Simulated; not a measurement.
**C(110) slab, H on the bottom face (120 atoms): a short ab initio trajectory**

How do the atoms of C(110) slab, H on the bottom face (120 atoms) move, and what local order do they keep?

Calculated with an electronic-structure code; Kohn-Sham DFT, PBE+D4, PAW (set soft_2), plane waves.

## 1. Starting point

The cell holds 120 atoms: 90 C and 30 H. Its edges and angles: a = 12.611 Å, b = 10.701 Å, c = 15.412 Å, α = 90.0°, β = 90.0°, γ = 90.0°. It derives from C (diamond-structure). Diamond-structure C (a = 3.567 Å), (110) slab of 3 atomic planes, 5 x 3 surface cells, H on the broken bonds of the bottom face, 12 Å of vacuum; displaced by a Gaussian of 0.02 Å. Regions: slab, 90 atoms (90 C); hydrogen, 30 atoms (30 H). Vacuum lies along c.

What the set-up can't give: The main run has no spin polarisation, so any moments at edges, vacancies or dangling bonds can't form in it. The Brillouin zone is sampled at Γ only, in a cell whose shortest periodic width is 11 Å.

## 2. Single point at the start

A single point comes first, to see the forces before anything moves.

Input file input.yaml:

```yaml
crystal:
  lattice:
    - [12.61125, 0.0, 0.0]
    - [0.0, 10.701, 0.0]
    - [0.0, 0.0, 15.41223]
  atoms:
    - { symbol: C, position: [0.90047, 0.16544, 0.44672] }
    - { symbol: C, position: [0.99961, 0.08516, 0.44683] }
    - { symbol: C, position: [0.00217, 0.99974, 0.52846] }
    - { symbol: C, position: [0.89902, 0.25417, 0.52898] }
    - { symbol: C, position: [0.9023, 0.16843, 0.61108] }
    - { symbol: C, position: [0.99946, 0.08842, 0.61188] }
    - { symbol: C, position: [0.10217, 0.16836, 0.44729] }
    - { symbol: C, position: [0.20177, 0.08247, 0.44573] }
    - { symbol: C, position: [0.19832, 0.00317, 0.52955] }
    - { symbol: C, position: [0.10297, 0.25095, 0.53039] }
    - { symbol: C, position: [0.10086, 0.16945, 0.61153] }
    - { symbol: C, position: [0.1974, 0.08155, 0.60957] }
    - { symbol: C, position: [0.89936, 0.50099, 0.44588] }
    - { symbol: C, position: [0.00103, 0.41191, 0.4488] }
    - { symbol: C, position: [0.99908, 0.33135, 0.53105] }
    - { symbol: C, position: [0.9023, 0.58524, 0.53123] }
    - { symbol: C, position: [0.89824, 0.49744, 0.61184] }
    - { symbol: C, position: [0.99448, 0.41753, 0.61139] }
    - { symbol: C, position: [0.29832, 0.16978, 0.4444] }
    - { symbol: C, position: [0.39793, 0.08318, 0.44573] }
    - { symbol: C, position: [0.39746, 0.99951, 0.53037] }
    - { symbol: C, position: [0.30018, 0.2527, 0.5286] }
    - { symbol: C, position: [0.29795, 0.17216, 0.61147] }
    - { symbol: C, position: [0.40253, 0.08404, 0.61343] }
    - { symbol: C, position: [0.10051, 0.50141, 0.44924] }
    - { symbol: C, position: [0.20003, 0.41578, 0.44664] }
    - { symbol: C, position: [0.20192, 0.33337, 0.52923] }
    - { symbol: C, position: [0.0959, 0.58366, 0.53125] }
    - { symbol: C, position: [0.10223, 0.50351, 0.60902] }
    - { symbol: C, position: [0.19773, 0.41671, 0.61245] }
    - { symbol: C, position: [0.89993, 0.8341, 0.44847] }
    - { symbol: C, position: [0.00173, 0.74864, 0.44564] }
    - { symbol: C, position: [0.00058, 0.66582, 0.52814] }
    - { symbol: C, position: [0.89976, 0.91756, 0.52685] }
    - { symbol: C, position: [0.90307, 0.83128, 0.60976] }
    - { symbol: C, position: [0.99825, 0.75119, 0.61202] }
    - { symbol: C, position: [0.50085, 0.16823, 0.44517] }
    - { symbol: C, position: [0.59942, 0.08355, 0.44495] }
    - { symbol: C, position: [0.60111, 0.00214, 0.52933] }
    - { symbol: C, position: [0.50104, 0.24968, 0.52694] }
    - { symbol: C, position: [0.49747, 0.1673, 0.61055] }
    - { symbol: C, position: [0.60304, 0.08171, 0.61123] }
    - { symbol: C, position: [0.30126, 0.50241, 0.44862] }
    - { symbol: C, position: [0.39949, 0.42019, 0.44672] }
    - { symbol: C, position: [0.40021, 0.33452, 0.53012] }
    - { symbol: C, position: [0.29938, 0.58266, 0.53001] }
    - { symbol: C, position: [0.29885, 0.50138, 0.60932] }
    - { symbol: C, position: [0.40067, 0.41773, 0.61162] }
    - { symbol: C, position: [0.10075, 0.83396, 0.44595] }
    - { symbol: C, position: [0.20254, 0.75369, 0.44558] }
    - { symbol: C, position: [0.19735, 0.66656, 0.52795] }
    - { symbol: C, position: [0.10156, 0.9159, 0.53101] }
    - { symbol: C, position: [0.10041, 0.83482, 0.6099] }
    - { symbol: C, position: [0.19986, 0.75397, 0.6114] }
    - { symbol: C, position: [0.70143, 0.16876, 0.44657] }
    - { symbol: C, position: [0.79786, 0.08417, 0.44683] }
    - { symbol: C, position: [0.79965, 0.00362, 0.52924] }
    - { symbol: C, position: [0.69985, 0.24954, 0.52747] }
    - { symbol: C, position: [0.70107, 0.168, 0.61139] }
    - { symbol: C, position: [0.79978, 0.08185, 0.61066] }
    - { symbol: C, position: [0.50146, 0.50047, 0.44715] }
    - { symbol: C, position: [0.59941, 0.41932, 0.44799] }
    - { symbol: C, position: [0.5981, 0.33272, 0.53071] }
    - { symbol: C, position: [0.50098, 0.58435, 0.52786] }
    - { symbol: C, position: [0.50007, 0.49908, 0.60823] }
    - { symbol: C, position: [0.60022, 0.41509, 0.61142] }
    - { symbol: C, position: [0.29899, 0.83608, 0.44778] }
    - { symbol: C, position: [0.39848, 0.7496, 0.44545] }
    - { symbol: C, position: [0.40101, 0.66717, 0.52893] }
    - { symbol: C, position: [0.3026, 0.91836, 0.5303] }
    - { symbol: C, position: [0.29732, 0.83317, 0.60969] }
    - { symbol: C, position: [0.3967, 0.75379, 0.6107] }
    - { symbol: C, position: [0.69901, 0.49918, 0.44516] }
    - { symbol: C, position: [0.7999, 0.41513, 0.44634] }
    - { symbol: C, position: [0.80002, 0.33442, 0.5272] }
    - { symbol: C, position: [0.70383, 0.58506, 0.53124] }
    - { symbol: C, position: [0.69754, 0.50712, 0.6111] }
    - { symbol: C, position: [0.80123, 0.41478, 0.61117] }
    [... 36 atom lines left out ...]
    - { symbol: H, position: [0.69675, 0.55719, 0.39097] }
    - { symbol: H, position: [0.79844, 0.35767, 0.38845] }
    - { symbol: H, position: [0.49945, 0.89151, 0.38727] }
    - { symbol: H, position: [0.6, 0.69288, 0.39061] }
    - { symbol: H, position: [0.69696, 0.89142, 0.39001] }
    - { symbol: H, position: [0.79995, 0.69629, 0.38937] }
kpoints:
  mp_grid: { grid: [1, 1, 1] }
hamiltonian:
  xc: pbe
  dispersion: d4
scf:
  occupations: { method: gaussian, width: 0.025 }
output:
  forces: true
```

The run is started by

```bash
dft run input.yaml --threads 4 --pin off --max-ram 8192MiB --backend cpu --events-out ev --progress --plain --runs-dir out
```

Numbers of over 12 decimals in the logs are rounded to 6 here.

The program printed:

```text
Engine: dft, aarch64-unknown-linux-gnu
Pseudopotentials: kind: paw
Pseudopotential: C, paw, valence charge 4, recommended cutoff 420 eV (normal), C.paw
Pseudopotential: H, paw, valence charge 1, recommended cutoff 420 eV (normal), H.paw
[... 5 lines on functional and potentials left out ...]
Crystal: 120 atoms, lattice volume = 2079.926 Å³
Basis set: ecut = 420 eV, 40631 PW (Γ), exchange–correlation on 180×144×216 points (8 copies of the dense FFT grid, shifted against one another)
Bands: 315, of which v1, the nominal top of the filled ones, is band 195 counted from 1 (194 counted from 0)
Symmetry: 1 space group operations
Space group: P1 (ITA 1), of the structure as read, at distance tolerance 1.3e-4 Å
k-points: 1
[... 5 lines on functional and potentials left out ...]
Initial density: superposition of atomic densities (neutral atoms: chi_scale 0, normalization atom), corrected by the library's trained network
Initial wavefunctions: pseudopotential atomic-orbital guess
Functional: x = pbe(κ = 0.804, μ = 0.219515), c = pbe(β = 0.066725)
SCF iter   1: F=—  HF=-23011.539904 eV  |F-HF|=—  |Δ(HF+E_count)|=         —  Δρ=9.00e-3  dr2=8.55e0  ethr=1.77e-3  ⟨swp⟩=8.0  Hψ=1770  notcnv=0  defer=74
preconditioner: auto → Resta (q_TF=auto, 2.064 Å⁻¹)  ε∞=2.2  [insulator: Δε(μ)=0.417 eV  Ē_g=14.591 eV  σ=0.025 eV  W_gap=1.00  n_scr=304 (ndim 8)  ℏωp=16.1 eV  f_vac=0.590  D(μ)=0.00/eV (n_scr^D=0)  ε∞_Penn≈2.2  vacuum switching on, ρ_ref=1.5e-2 e/Å³]
SCF iter   2: F=—  HF=-23010.378411 eV  |F-HF|=—  |Δ(HF+E_count)|=    1.16e0  Δρ=7.90e-3  dr2=3.56e0  ethr=1.77e-3  ⟨swp⟩=2.0  Hψ=430  notcnv=0  defer=116
SCF iter   3: F=—  HF=-23010.426152 eV  |F-HF|=—  |Δ(HF+E_count)|=   4.77e-2  Δρ=8.51e-3  dr2=5.39e0  ethr=9.12e-4  ⟨swp⟩=2.0  Hψ=361  notcnv=0  defer=34
automatic band count: iteration 3 solves 233 bands in place of 315: the levels show a gap, and the empty bands left out lie too high to hold charge; the band table lists the bands solved (type scf.n_extra_bands for more)
SCF iter   4: F=—  HF=-23010.073718 eV  |F-HF|=—  |Δ(HF+E_count)|=   3.52e-1  Δρ=3.36e-3  dr2=6.38e-1  ethr=9.12e-4  ⟨swp⟩=3.0  Hψ=217  notcnv=0  defer=34
SCF iter   5: F=—  HF=-23010.112913 eV  |F-HF|=—  |Δ(HF+E_count)|=   3.92e-2  Δρ=4.07e-3  dr2=9.52e-1  ethr=1.64e-4  ⟨swp⟩=3.0  Hψ=329  notcnv=0  defer=22
automatic band count: iteration 5 solves 226 bands in place of 233: the levels show a gap, and the empty bands left out lie too high to hold charge; the band table lists the bands solved (type scf.n_extra_bands for more)
SCF iter   6: F=—  HF=-23010.047558 eV  |F-HF|=—  |Δ(HF+E_count)|=   6.54e-2  Δρ=1.03e-3  dr2=5.09e-2  ethr=1.64e-4  ⟨swp⟩=5.0  Hψ=235  notcnv=0  defer=22
SCF iter   7: F=—  HF=-23010.044308 eV  |F-HF|=—  |Δ(HF+E_count)|=   3.25e-3  Δρ=4.29e-4  dr2=7.73e-3  ethr=1.31e-5  ⟨swp⟩=2.0  Hψ=305  notcnv=0  defer=23
SCF iter   8: F=—  HF=-23010.044107 eV  |F-HF|=—  |Δ(HF+E_count)|=   2.02e-4  Δρ=3.45e-4  dr2=5.63e-3  ethr=1.98e-6  ⟨swp⟩=2.0  Hψ=358  notcnv=0  defer=23
SCF iter   9: F=—  HF=-23010.043808 eV  |F-HF|=—  |Δ(HF+E_count)|=   2.99e-4  Δρ=1.55e-4  dr2=7.74e-4  ethr=1.44e-6  ⟨swp⟩=2.0  Hψ=220  notcnv=0  defer=23
SCF iter  10: F=—  HF=-23010.043875 eV  |F-HF|=—  |Δ(HF+E_count)|=   6.75e-5  Δρ=1.09e-4  dr2=5.91e-4  ethr=1.98e-7  ⟨swp⟩=2.0  Hψ=259  notcnv=0  defer=23
SCF iter  11: F=—  HF=-23010.043894 eV  |F-HF|=—  |Δ(HF+E_count)|=   1.90e-5  Δρ=6.47e-5  dr2=1.45e-4  ethr=1.51e-7  ⟨swp⟩=2.0  Hψ=221  notcnv=0  defer=23
SCF iter  12: F=—  HF=-23010.043904 eV  |F-HF|=—  |Δ(HF+E_count)|=   9.67e-6  Δρ=3.85e-5  dr2=2.59e-5  ethr=3.71e-8  ⟨swp⟩=2.0  Hψ=216  notcnv=0  defer=23
SCF iter  13: F=—  HF=-23010.046124 eV  |F-HF|=—  |Δ(HF+E_count)|=   2.22e-3  Δρ=2.46e-5  dr2=1.85e-5  ethr=6.63e-9  ⟨swp⟩=3.0  Hψ=457  notcnv=0  defer=23
SCF iter  14: F=—  HF=-23010.046127 eV  |F-HF|=—  |Δ(HF+E_count)|=   3.02e-6  Δρ=1.17e-5  dr2=3.02e-6  ethr=4.74e-9  ⟨swp⟩=2.0  Hψ=235  notcnv=0  defer=23
SCF iter  15: F=—  HF=-23010.046128 eV  |F-HF|=—  |Δ(HF+E_count)|=   1.08e-6  Δρ=6.87e-6  dr2=1.62e-6  ethr=7.75e-10  ⟨swp⟩=2.0  Hψ=264  notcnv=0  defer=23
SCF iter  16: F=—  HF=-23010.046128 eV  |F-HF|=—  |Δ(HF+E_count)|=   2.59e-7  Δρ=4.15e-6  dr2=6.95e-7  ethr=4.15e-10  ⟨swp⟩=2.0  Hψ=265  notcnv=0  defer=23
SCF iter  17: F=—  HF=-23010.046128 eV  |F-HF|=—  |Δ(HF+E_count)|=   1.07e-7  Δρ=2.57e-6  dr2=2.22e-7  ethr=1.78e-10  ⟨swp⟩=2.0  Hψ=322  notcnv=0  defer=23
SCF iter  18: F=-23010.046128 eV  HF=-23010.046128 eV  |F-HF|=1.08e-8  |Δ(HF+E_count)|=   3.86e-8  Δρ=1.61e-6  dr2=7.56e-8  ethr=2.56e-11  ⟨swp⟩=4.0  Hψ=636  notcnv=0
SCF 1 converged in 18 iterations: F = -23010.046128 eV  dr2 = 7.56e-8
  greatest PAW one-centre occupation: 0.658 electrons in one spin orbital (limit 2), on the C atom at site 7 (counted from 0), in its partial waves of l = 0
SCF converged after 18 iterations
Free energy (F): -23010.046128 eV
Harris-Foulkes:  -23010.046128 eV  (|F-HF|=1.08e-8)
Internal energy: -23010.046128 eV  (E = F + TS)
E sigma→0 (E₀):  -23010.046128 eV
Fermi energy:    0.336314 eV
--- Per-component energies (eV) ---
  E_band       = -3178.880549
  E_kinetic    = 8530.269146
  E_local      = -146058.214438  (includes V_loc(G=0)·N_el)
  E_nonlocal   = 2452.570137
  E_hartree    = 69097.258239
  E_xc         = -4583.349278
  E_vxc        = -5693.943298  (∫ρ·V_xc dr)
  E_paw        = -8933.923821  (= ΣΔE_a)
  E_vpaw       = -604.060927  (= ΣTr[D̂ρ^β])
  E_aug_tail   = -0.041415  (compensation charges beyond the density's cutoff)
  E_ewald      = 56499.807320
  E_disp       = -14.422018  (pairwise vdW)
  E_smearing   = -0.000000  (= −TS)
  E_closure    = 0.000000  (closes the sum)
  Σ components = -23010.046128   (vs F -23010.046128, Δ=0.00e0)
--- Forces (eV/Å), atoms counted from 1 ---
  atom   1  C     -0.56285751    -0.69108098     0.71853992
  atom   2  C      1.13021701     0.69953813     0.24118526
  atom   3  C     -0.96270557    -0.78331690     1.45126160
  atom   4  C      0.38761778    -0.86238505     0.97575133
  atom   5  C     -1.06519776    -4.49574584    -1.48704257
  atom   6  C      0.41252321     3.76298237    -1.83141473
  atom   7  C     -0.68156670    -1.90202302     0.46011985
  atom   8  C     -0.99929572     4.07335542     2.98647465
  atom   9  C      1.39508543    -2.47171896     0.42643046
  atom  10  C     -0.89584300     1.04987895     0.72765430
  atom  11  C     -0.30496568    -4.99000637    -1.25495350
  atom  12  C      0.78764944     5.85194329    -0.33124238
  atom  13  C      0.51354445    -1.82323393     0.82869726
  atom  14  C     -0.35648505     4.11340683     0.66681170
[...]
atom 119  H      0.09148471     0.79336123    -1.49100535
  atom 120  H      0.12934751    -1.21940362    -1.58510919
  max |Σ_I F_I| component: 8.47e-4 eV/Å
```

Run time: 36 s. Hardware: 4 threads of Arm Neoverse N1, shared host; peak memory 2.1 GiB; 2.3 min of CPU time.

Numbers from this run:

```yaml
free_energy: -23010.0461 eV
free_energy_per_atom: -191.7504 eV/atom
scf_cycles: 18
r_m_s_force_component: 1.77 eV/Å
longest_force: 6.386 eV/Å
fermi_energy: 0.3363 eV
```

The r.m.s. force component of 1.8 eV/Å sets the starting point.

Neighbours are counted within 1.85 Å (C-C), 1.34 Å (C-H).

Length of the force by element and coordination:

| element | coordination | atoms | mean length of the force (eV/Å) | spread | least | most |
| --- | --- | --- | --- | --- | --- | --- |
| C | all | 90 | 3.19 | 1.39 | 0.578 | 6.39 |
| C | 3 | 30 | 4.74 | 0.725 | 3.39 | 6.39 |
| C | 4 | 60 | 2.41 | 0.902 | 0.578 | 5.15 |
| H | all | 30 | 0.951 | 0.684 | 0.143 | 3.15 |

(Continued in part 2 of 3.)

[Logs are printed without paths, hosts, clocks, repeated set-up lines and the standing remarks that a program may print on its own settings, such as how far it seeks lower states.]

[Hosts, paths, dates, database ids (printed as entryN), source tags and the programs' standing remarks are cut or masked in the printed files.]
